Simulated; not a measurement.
# Te2As (built on the sites of a database entry of BiO2): following an unstable mode, part 2 of 3

Aim: this structure of Te2As (built on the sites of a database entry of BiO2) is to be tested for unstable modes, and one is followed downhill.

DFT LDA, scalar-relativistic, plane waves, PAW.

So far, highest frequency on the path or at a solved wavevector (cm⁻¹): step 2 (the dispersion) 108. Also lowest frequency on the path (cm⁻¹): step 2 -72.5.

The structure was built from a prototype and need not be the compound's stable phase.

## 6. Relaxing from the distorted cell

Starting from the lowest point found, all atoms and the cell are let go, so that strain and other modes of the same symmetry can join in.

Input file input.yaml:

```yaml
crystal:
  lattice:
    - [0.0, -3.4682328996, -3.4682328996]
    - [0.0, 3.4682328996, -3.4682328996]
    - [6.9364657992, 0.0, 0.0]
  atoms:
    - { symbol: As, position: [0.599759082, 0.5707983861, 0.5] }
    - { symbol: As, position: [-0.099759082, -0.0707983861, 0.0] }
    - { symbol: Te, position: [0.0169937408, 0.4879396502, 0.25] }
    - { symbol: Te, position: [0.4830062592, 0.0120603498, 0.75] }
    - { symbol: Te, position: [0.0169937408, 0.4879396502, 0.75] }
    - { symbol: Te, position: [0.4830062592, 0.0120603498, 0.25] }
kpoints:
  mp_grid: { grid: [6, 6, 4] }
hamiltonian:
  xc: lda
scf:
  occupations: { method: methfessel_paxton, width: 0.15 }
output:
  forces: true
  stress: true
  eigenvalues: true
relax:
  adjacent_minimum: "off"
  f_tol: 0.002
  max_steps: 120
  cell: { stress_tol: 0.03 }
```

On the command line:

```sh
dft run input.yaml --threads 8 --pin off --max-ram 14336MiB --backend cpu --events-out ev --progress --plain --runs-dir out
```

Numbers of over 12 decimals in the logs are rounded to 6 here.

Log:

```text
[...]
Crystal: 6 atoms, lattice volume = 166.872 Å³
Basis set: ecut = 420 eV, 3299 PW (Γ)
Bands: 57, of which v1, the nominal top of the filled ones, is band 47 counted from 1 (46 counted from 0)
Symmetry: 4 space group operations
[...]
k-points: 60 of 144
[...]
SCF iter   1: F=—  HF=-36854.318535 eV  |F-HF|=—  |Δ(HF+E_count)|=         —  Δρ=4.94e-3  dr2=3.00e-2  ethr=1.77e-3  ⟨swp⟩=8.4  Hψ=13988  notcnv=0
[...]
SCF iter   7: F=-36854.303392 eV  HF=-36854.303392 eV  |F-HF|=1.72e-9  |Δ(HF+E_count)|=   1.58e-8  S|Δr|=    0.00e0  Δρ=1.09e-6  dr2=2.53e-9  ethr=5.07e-11  ⟨swp⟩=1.8  Hψ=11074  notcnv=0
SCF 1 converged in 7 iterations: F = -36854.303392 eV  dr2 = 2.53e-9
[...]
relax step   1: F+E_penalty+E_count = -36854.30339244 eV  Δ(F+E_penalty+E_count) = +0.000e0 eV  max|allowed force component| = 1.625e-1 eV/Å  Δτ_max = 0.0000 Å  P = +1.880 GPa  Ω = 166.872 Å³  (7 SCF iters, dr2 threshold 1.00e-7 eV, accepted)
Crystal: 6 atoms, lattice volume = 174.699 Å³
Basis set: ecut = 420 eV, 3439 PW (Γ)
[...]
iter 1 solved again at ethr=1.19e-5 eV; its pass at ethr=3.10e-3 eV (dr2=1.12e-2 eV) is discarded
[...]
SCF iter   5: F=-36854.390698 eV  HF=-36854.390698 eV  |F-HF|=2.37e-7  |Δ(HF+E_count)|=   1.70e-6  S|Δr|=    0.00e0  Δρ=1.35e-5  dr2=3.26e-7  ethr=6.38e-10  ⟨swp⟩=6.2  Hψ=16602  notcnv=0
SCF 2 converged in 5 iterations: F = -36854.390698 eV  dr2 = 3.26e-7
relax step   2: F+E_penalty+E_count = -36854.39069784 eV  Δ(F+E_penalty+E_count) = -8.731e-2 eV  max|allowed force component| = 1.759e-1 eV/Å  Δτ_max = 0.0527 Å  P = -1.192 GPa  Ω = 174.699 Å³  energy of the carried Pulay correction = -1.906e-3 eV  (5 SCF iters, dr2 threshold 6.00e-7 eV, accepted)
Crystal: 6 atoms, lattice volume = 172.926 Å³
Basis set: ecut = 420 eV, 3389 PW (Γ)
[...]
SCF iter   5: F=-36854.480330 eV  HF=-36854.480330 eV  |F-HF|=6.52e-8  |Δ(HF+E_count)|=   1.05e-6  S|Δr|=    0.00e0  Δρ=9.96e-6  dr2=1.79e-7  ethr=6.38e-10  ⟨swp⟩=8.1  Hψ=17316  notcnv=0
SCF 3 converged in 5 iterations: F = -36854.480330 eV  dr2 = 1.79e-7
relax step   3: F+E_penalty+E_count = -36854.48032960 eV  Δ(F+E_penalty+E_count) = -8.963e-2 eV  max|allowed force component| = 2.037e-1 eV/Å  Δτ_max = 0.0426 Å  P = -0.731 GPa  Ω = 172.926 Å³  energy of the carried Pulay correction = -1.482e-3 eV  (5 SCF iters, dr2 threshold 6.00e-7 eV, accepted)
[... from here on, the SCF cycles and remarks between the steps are left out ...]
relax step   4: F+E_penalty+E_count = -36854.58129389 eV  Δ(F+E_penalty+E_count) = -1.010e-1 eV  max|allowed force component| = 2.475e-1 eV/Å  Δτ_max = 0.0655 Å  P = -0.676 GPa  Ω = 173.284 Å³  energy of the carried Pulay correction = -1.568e-3 eV  (5 SCF iters, dr2 threshold 6.00e-7 eV, accepted)
relax step   5: F+E_penalty+E_count = -36854.71211210 eV  Δ(F+E_penalty+E_count) = -1.308e-1 eV  max|allowed force component| = 2.731e-1 eV/Å  Δτ_max = 0.1226 Å  P = +0.405 GPa  Ω = 172.604 Å³  energy of the carried Pulay correction = -1.405e-3 eV  (6 SCF iters, dr2 threshold 6.00e-7 eV, accepted)
relax step   6: F+E_penalty+E_count = -36854.79330073 eV  Δ(F+E_penalty+E_count) = -8.119e-2 eV  max|allowed force component| = 1.650e-1 eV/Å  Δτ_max = 0.1906 Å  P = -0.436 GPa  Ω = 173.563 Å³  energy of the carried Pulay correction = -1.635e-3 eV  (6 SCF iters, dr2 threshold 6.00e-7 eV, accepted)
relax step   7: F+E_penalty+E_count = -36854.77399667 eV  Δ(F+E_penalty+E_count) = +1.930e-2 eV  max|allowed force component| = 1.855e-1 eV/Å  Δτ_max = 0.1952 Å  P = +0.073 GPa  Ω = 172.714 Å³  energy of the carried Pulay correction = -1.431e-3 eV  (6 SCF iters, dr2 threshold 6.00e-7 eV, rejected (line search))
relax step   8: F+E_penalty+E_count = -36854.82112777 eV  Δ(F+E_penalty+E_count) = -2.783e-2 eV  max|allowed force component| = 1.198e-1 eV/Å  Δτ_max = 0.0790 Å  P = +0.094 GPa  Ω = 173.547 Å³  energy of the carried Pulay correction = -1.631e-3 eV  (9 SCF iters, accepted)
relax step   9: F+E_penalty+E_count = -36854.85540886 eV  Δ(F+E_penalty+E_count) = -3.428e-2 eV  max|allowed force component| = 6.578e-2 eV/Å  Δτ_max = 0.0234 Å  P = +0.106 GPa  Ω = 172.501 Å³  energy of the carried Pulay correction = -1.380e-3 eV  (5 SCF iters, dr2 threshold 6.00e-7 eV, accepted)
relax step  10: F+E_penalty+E_count = -36854.88925094 eV  Δ(F+E_penalty+E_count) = -3.384e-2 eV  max|allowed force component| = 5.188e-2 eV/Å  Δτ_max = 0.0143 Å  P = +0.017 GPa  Ω = 171.934 Å³  energy of the carried Pulay correction = -1.243e-3 eV  (6 SCF iters, dr2 threshold 6.00e-7 eV, accepted)
relax step  11: F+E_penalty+E_count = -36854.91356787 eV  Δ(F+E_penalty+E_count) = -2.432e-2 eV  max|allowed force component| = 5.129e-2 eV/Å  Δτ_max = 0.0718 Å  P = +0.033 GPa  Ω = 171.182 Å³  energy of the carried Pulay correction = -1.060e-3 eV  (5 SCF iters, dr2 threshold 6.00e-7 eV, accepted)
relax step  12: F+E_penalty+E_count = -36854.91715186 eV  Δ(F+E_penalty+E_count) = -3.584e-3 eV  max|allowed force component| = 8.029e-2 eV/Å  Δτ_max = 0.0311 Å  P = +0.179 GPa  Ω = 170.567 Å³  energy of the carried Pulay correction = -9.109e-4 eV  (5 SCF iters, dr2 threshold 4.92e-7 eV, accepted)
relax step  13: F+E_penalty+E_count = -36854.89687774 eV  Δ(F+E_penalty+E_count) = +2.027e-2 eV  max|allowed force component| = 8.911e-2 eV/Å  Δτ_max = 0.0486 Å  P = +0.059 GPa  Ω = 170.582 Å³  energy of the carried Pulay correction = -9.146e-4 eV  (5 SCF iters, dr2 threshold 4.03e-7 eV, rejected (line search))
relax step  14: F+E_penalty+E_count = -36854.91197578 eV  Δ(F+E_penalty+E_count) = +5.176e-3 eV  max|allowed force component| = 1.176e-1 eV/Å  Δτ_max = 0.0478 Å  P = +0.243 GPa  Ω = 172.239 Å³  energy of the carried Pulay correction = -1.317e-3 eV  (9 SCF iters, rejected (line search))
relax step  15: F+E_penalty+E_count = -36854.92126475 eV  Δ(F+E_penalty+E_count) = -4.113e-3 eV  max|allowed force component| = 2.871e-2 eV/Å  Δτ_max = 0.0189 Å  P = -0.167 GPa  Ω = 171.518 Å³  energy of the carried Pulay correction = -1.142e-3 eV  (9 SCF iters, accepted)
relax step  16: F+E_penalty+E_count = -36854.92200427 eV  Δ(F+E_penalty+E_count) = -7.395e-4 eV  max|allowed force component| = 3.911e-3 eV/Å  Δτ_max = 0.0035 Å  P = +0.016 GPa  Ω = 171.253 Å³  energy of the carried Pulay correction = -1.078e-3 eV  (4 SCF iters, dr2 threshold 1.94e-7 eV, accepted)
relax step  17: F+E_penalty+E_count = -36854.92200248 eV  Δ(F+E_penalty+E_count) = +1.785e-6 eV  max|allowed force component| = 1.744e-3 eV/Å  Δτ_max = 0.0006 Å  P = +0.000 GPa  Ω = 171.333 Å³  energy of the carried Pulay correction = -1.097e-3 eV  (4 SCF iters, dr2 threshold 5.26e-9 eV, accepted)
relax step  18: F+E_penalty+E_count = -36854.93617642 eV  Δ(F+E_penalty+E_count) = -1.417e-2 eV  max|allowed force component| = 1.953e-3 eV/Å  Δτ_max = 0.0000 Å  P = +0.153 GPa  Ω = 171.333 Å³  stress off target by 3.66e-1 GPa  SCF on the basis re-selected at this cell (its energy is not comparable with the rows above)  (7 SCF iters)
relax step  19: F+E_penalty+E_count = -36854.93780267 eV  Δ(F+E_penalty+E_count) = -1.626e-3 eV  max|allowed force component| = 8.093e-3 eV/Å  Δτ_max = 0.0042 Å  P = +0.025 GPa  Ω = 171.869 Å³  energy of the carried Pulay correction = -1.248e-4 eV  (4 SCF iters, dr2 threshold 3.35e-7 eV, accepted)
relax step  20: F+E_penalty+E_count = -36854.93793871 eV  Δ(F+E_penalty+E_count) = -1.360e-4 eV  max|allowed force component| = 5.893e-3 eV/Å  Δτ_max = 0.0044 Å  P = -0.007 GPa  Ω = 172.034 Å³  energy of the carried Pulay correction = -1.634e-4 eV  (5 SCF iters, dr2 threshold 1.51e-8 eV, accepted)
relax step  21: F+E_penalty+E_count = -36854.93795741 eV  Δ(F+E_penalty+E_count) = -1.869e-5 eV  max|allowed force component| = 3.382e-3 eV/Å  Δτ_max = 0.0031 Å  P = -0.005 GPa  Ω = 172.056 Å³  energy of the carried Pulay correction = -1.686e-4 eV  (5 SCF iters, dr2 threshold 2.17e-9 eV, accepted)
relax step  22: F+E_penalty+E_count = -36854.93796815 eV  Δ(F+E_penalty+E_count) = -1.074e-5 eV  max|allowed force component| = 1.001e-3 eV/Å  Δτ_max = 0.0009 Å  P = +0.000 GPa  Ω = 172.031 Å³  energy of the carried Pulay correction = -1.627e-4 eV  (5 SCF iters, dr2 threshold 7.15e-10 eV, accepted)
[...]
SCF iter   6: F=-36854.938125 eV  HF=-36854.938125 eV  |F-HF|=2.18e-11  |Δ(HF+E_count)|=  3.64e-11  S|Δr|=    0.00e0  Δρ=1.49e-8  dr2=5.12e-13  ethr=1.00e-12  ⟨swp⟩=8.0  Hψ=16007  notcnv=0
SCF 23 converged in 6 iterations: F = -36854.938125 eV  dr2 = 5.12e-13
relax step  23: F+E_penalty+E_count = -36854.93812538 eV  Δ(F+E_penalty+E_count) = -1.572e-4 eV  max|allowed force component| = 1.010e-3 eV/Å  Δτ_max = 0.0000 Å  P = -0.000 GPa  Ω = 172.031 Å³  stress off target by 3.87e-3 GPa  SCF on the basis re-selected at this cell (its energy is not comparable with the rows above)  (6 SCF iters)
[...]
SCF converged after 6 iterations
[...]
Free energy (F): -36854.938125 eV
[...]
Internal energy: -36854.940457 eV  (E = F + TS)
E sigma→0 (E₀):  -36854.938708 eV
Entropy (-TS):   0.002331 eV (0.389 meV/atom)
Fermi energy:    9.420651 eV
[...]
--- Forces (eV/Å), atoms counted from 1 ---
  atom   1  As     0.00000000    -0.00026080    -0.00005488
  atom   2  As     0.00000000     0.00026080     0.00005488
  atom   3  Te     0.00100957     0.00026985    -0.00037006
  atom   4  Te     0.00100957    -0.00026985     0.00037006
  atom   5  Te    -0.00100957     0.00026985    -0.00037006
  atom   6  Te    -0.00100957    -0.00026985     0.00037006
  max |Σ_I F_I| component: 0.00e0 eV/Å
--- Stress (GPa, compression-positive) ---
        0.003871       0.000000       0.000000
        0.000000      -0.002349      -0.001297
        0.000000      -0.001297      -0.001863
  P = ⅓ Tr σ = -0.0001 GPa (-0.001 kbar)
--- Band table (eV; the first three rows and the last of 60) ---
  k-point 0: bands = [... 43 lower, 6.8585, 8.0525, 8.5815, 9.8459, 10.1543, 11.1199, 11.2184, 11.3598, ... 6 higher]
  k-point 1: bands = [... 43 lower, 7.4227, 8.0088, 8.4626, 9.3754, 10.0552, 10.6904, 10.9958, 11.6068, ... 6 higher]
  k-point 2: bands = [... 43 lower, 7.2559, 8.3485, 8.3485, 9.5409, 9.5409, 10.4397, 10.4397, 11.9454, ... 6 higher]
  k-point 59: bands = [... 43 lower, 7.3855, 8.6977, 8.6977, 9.7591, 9.7591, 10.8977, 10.8977, 12.3279, ... 6 higher]
--- Relaxed structure (21 steps of the walk, 18 accepted, 2 SCFs on fresh bases) ---
  F+E_penalty+E_count = -36854.93812538 eV   max|allowed force component| = 1.010e-3 eV/Å   (the final SCF, on the basis selected at the relaxed cell)
  cell:  # Å, volume = 172.0306 Å³
    - [0.0, -4.289398, -3.505033]
    - [0.0, 3.330055, -2.545690]
    - [7.614862, 0.0, 0.0]
  atoms:
    - { symbol: As, position: [0.666609, 0.642227, 0.5] }
    - { symbol: As, position: [-0.166609, -0.142227, 1.6411992995641607e-19] }
    - { symbol: Te, position: [0.013878, 0.489791, 0.244303] }
    - { symbol: Te, position: [0.486122, 0.010209, 0.744303] }
    - { symbol: Te, position: [0.013878, 0.489791, 0.755697] }
    - { symbol: Te, position: [0.486122, 0.010209, 0.255697] }
```

It took 2 min on 8 threads of Arm Neoverse V1, shared host; peak memory 0.9 GiB.

Step by step (22 of 23):

| step | energy less that of the first step (eV) | largest force component (eV/Å) | pressure (GPa) | volume (Å³) |
| --- | --- | --- | --- | --- |
| 1 | 0.0000 | 0.1625 | 1.88 | 166.87 |
| 2 | -0.0873 | 0.1759 | -1.19 | 174.70 |
| 3 | -0.1769 | 0.2037 | -0.73 | 172.93 |
| 4 | -0.2779 | 0.2475 | -0.68 | 173.28 |
| 5 | -0.4087 | 0.2731 | 0.41 | 172.60 |
| 6 | -0.4899 | 0.1650 | -0.44 | 173.56 |
| 7 | -0.4706 | 0.1855 | 0.07 | 172.71 |
| 8 | -0.5177 | 0.1198 | 0.09 | 173.55 |
| 9 | -0.5520 | 0.0658 | 0.11 | 172.50 |
| 10 | -0.5859 | 0.0519 | 0.02 | 171.93 |
| 11 | -0.6102 | 0.0513 | 0.03 | 171.18 |
| 13 | -0.5935 | 0.0891 | 0.06 | 170.58 |
| 14 | -0.6086 | 0.1176 | 0.24 | 172.24 |
| 15 | -0.6179 | 0.0287 | -0.17 | 171.52 |
| 16 | -0.6186 | 0.0039 | 0.02 | 171.25 |
| 17 | -0.6186 | 0.0017 | 0.00 | 171.33 |
| 18* | -0.6328 | 0.0020 | 0.15 | 171.33 |
| 19 | -0.6344 | 0.0081 | 0.02 | 171.87 |
| 20 | -0.6345 | 0.0059 | -0.01 | 172.03 |
| 21 | -0.6346 | 0.0034 | -0.01 | 172.06 |
| 22 | -0.6346 | 0.0010 | 0.00 | 172.03 |
| 23* | -0.6347 | 0.0010 | 0.00 | 172.03 |

Relaxation steps marked * repeat the geometry before them on a plane-wave basis chosen anew for their cell, so energy and pressure can jump there. Other such steps can lie between the rows shown. Relaxation steps 7, 13, 14 were tried and not accepted.

Forces are held to the 4 operations that the run works with; a distortion that breaks them can't arise in this run.

| cell as run | before | after | change |
| --- | --- | --- | --- |
| a (Å) | 4.905 | 5.539 | +12.9 % |
| b (Å) | 4.905 | 4.192 | -14.5 % |
| c (Å) | 6.936 | 7.615 | +9.8 % |
| γ (°) | 90.00 | 103.35 | +14.8 % |
| volume (Å³/atom) | 27.81 | 28.67 | +3.1 % |

The atoms that moved most (Å, as changes of fractional coordinates times the final cell):

| atom | dx | dy | dz | length |
| --- | --- | --- | --- | --- |
| As2 | 0.000 | 0.049 | 0.416 | 0.419 |
| As1 | 0.000 | -0.049 | -0.416 | 0.419 |
| Te5 | 0.043 | 0.020 | 0.006 | 0.048 |
| Te4 | -0.043 | -0.020 | -0.006 | 0.048 |
| Te3 | -0.043 | 0.020 | 0.006 | 0.048 |
| Te6 | 0.043 | -0.020 | -0.006 | 0.048 |

Final coordinates:

```xyz
6
Lattice="0.0000 -4.2894 -3.5050 0.0000 3.3301 -2.5457 7.6149 0.0000 0.0000" Properties=species:S:1:pos:R:3 pbc="T T T"
As    3.8074   -0.7207   -3.9714
As    0.0000    0.2410    0.9460
Te    1.8603    1.5715   -1.2955
Te    5.6678   -2.0512   -1.7299
Te    5.7545    1.5715   -1.2955
Te    1.9471   -2.0512   -1.7299
```

This step gave:

```yaml
pressure: -1.14e-4 GPa
volume_per_atom: 28.67 Å³
```

The distorted start has space group P2_1/m; the relaxation ends in P2_1/m.

## 7. The new phase in its own primitive cell

The relaxed structure is symmetrised, reduced to its primitive cell and relaxed tightly, as its phonons need.

Input file input.yaml:

```yaml
crystal:
  lattice:
    - [4.1916350296, 0.0, 0.0]
    - [0.0, 7.6148623446, 0.0]
    - [-1.2790252564, 0.0, 5.3896465398]
  atoms:
    - { symbol: As, position: [0.1077726135, 0.25, 0.0833914178] }
    - { symbol: As, position: [0.8922273865, 0.75, 0.9166085822] }
    - { symbol: Te, position: [0.260209374, 0.9943032937, 0.736121978] }
    - { symbol: Te, position: [0.739790626, 0.4943032937, 0.263878022] }
    - { symbol: Te, position: [0.260209374, 0.5056967063, 0.736121978] }
    - { symbol: Te, position: [0.739790626, 0.0056967063, 0.263878022] }
kpoints:
  mp_grid: { grid: [8, 4, 6] }
hamiltonian:
  xc: lda
scf:
  occupations: { method: methfessel_paxton, width: 0.15 }
output:
  forces: true
  stress: true
  eigenvalues: true
relax:
  adjacent_minimum: "off"
  f_tol: 0.001
  max_steps: 60
  cell: { stress_tol: 0.01 }
```

Log:

```text
[...]
Crystal: 6 atoms, lattice volume = 172.031 Å³
Basis set: ecut = 420 eV, 3351 PW (Γ)
Bands: 57, of which v1, the nominal top of the filled ones, is band 47 counted from 1 (46 counted from 0)
Symmetry: 4 space group operations
[...]
k-points: 78 of 192
[...]
cell:  # Å, volume = 172.4139 Å³
    - [4.087219, 0, -0.039809]
    - [0, 7.650165, 0]
    - [-1.298350, 0, 5.526734]
  atoms:
    - { symbol: As, position: [0.120453, 0.250000, 0.095726] }
    - { symbol: As, position: [0.879547, 0.75, 0.904274] }
    - { symbol: Te, position: [0.260168, 0.996744, 0.739542] }
    - { symbol: Te, position: [0.739832, 0.496744, 0.260458] }
    - { symbol: Te, position: [0.260168, 0.503256, 0.739542] }
    - { symbol: Te, position: [0.739832, 0.00325572, 0.260458] }
[key lines of the parts left out:]
SCF converged after 6 iterations
Free energy (F): -36854.936537 eV
Fermi energy:    9.430649 eV
P = ⅓ Tr σ = -0.0016 GPa (-0.016 kbar)
```

The job ended after 74 s (8 threads; peak memory 0.99 GiB; 9.6 min of CPU time).

The steps of the relaxation:

| step | energy less that of the first step (eV) | largest force component (eV/Å) | pressure (GPa) | volume (Å³) |
| --- | --- | --- | --- | --- |
| 1 | 0.0000 | 0.0333 | 0.03 | 172.03 |
| 2 | -0.0029 | 0.0394 | -0.07 | 171.83 |
| 3 | -0.0045 | 0.0188 | 0.02 | 171.93 |
| 4 | -0.0057 | 0.0169 | 0.03 | 172.17 |
| 5 | -0.0068 | 0.0135 | 0.04 | 172.30 |
| 6 | -0.0074 | 0.0207 | 0.08 | 171.87 |
| 7 | -0.0077 | 0.0068 | -0.01 | 172.45 |
| 8 | -0.0077 | 0.0035 | 0.01 | 172.40 |
| 9 | -0.0077 | 0.0053 | -0.03 | 172.43 |
| 10 | -0.0078 | 0.0041 | 0.02 | 172.38 |
| 11 | -0.0078 | 0.0002 | 0.00 | 172.41 |
| 12* | -0.0079 | 0.0002 | 0.00 | 172.41 |

Relaxation steps marked * repeat the geometry before them on a plane-wave basis chosen anew for their cell, so energy and pressure can jump there.

The run keeps the 4 symmetry operations that it works with, so distortions that break them were not tested.

| cell as run | before | after | change |
| --- | --- | --- | --- |
| a (Å) | 4.192 | 4.087 | -2.5 % |
| b (Å) | 7.615 | 7.650 | +0.5 % |
| c (Å) | 5.539 | 5.677 | +2.5 % |
| β (°) | 103.35 | 103.78 | +0.4 % |
| volume (Å³/atom) | 28.67 | 28.74 | +0.2 % |

The atoms that moved most (Å, as changes of fractional coordinates times the final cell):

| atom | dx | dy | dz | length |
| --- | --- | --- | --- | --- |
| As1 | 0.036 | 0.000 | 0.068 | 0.077 |
| As2 | -0.036 | 0.000 | -0.068 | 0.077 |
| Te3 | -0.005 | 0.019 | 0.019 | 0.027 |
| Te6 | 0.005 | -0.019 | -0.019 | 0.027 |
| Te5 | -0.005 | -0.019 | 0.019 | 0.027 |
| Te4 | 0.005 | 0.019 | -0.019 | 0.027 |

This step gave:

```
pressure        : -0.001589 GPa
volume per atom : 28.74 Å³
```

The largest force component left is 0.20 meV/Å and the pressure is -0.002 GPa, within the tolerances set. The cell now holds 28.74 Å³/atom.

[end of part 2 of 3]

[Logs are printed without paths, hosts, clocks, repeated set-up lines and the standing remarks that a program may print on its own settings, such as how far it seeks lower states.]

[Hosts, paths, dates, database ids (printed as entryN), source tags and the programs' standing remarks are cut or masked in the printed files.]
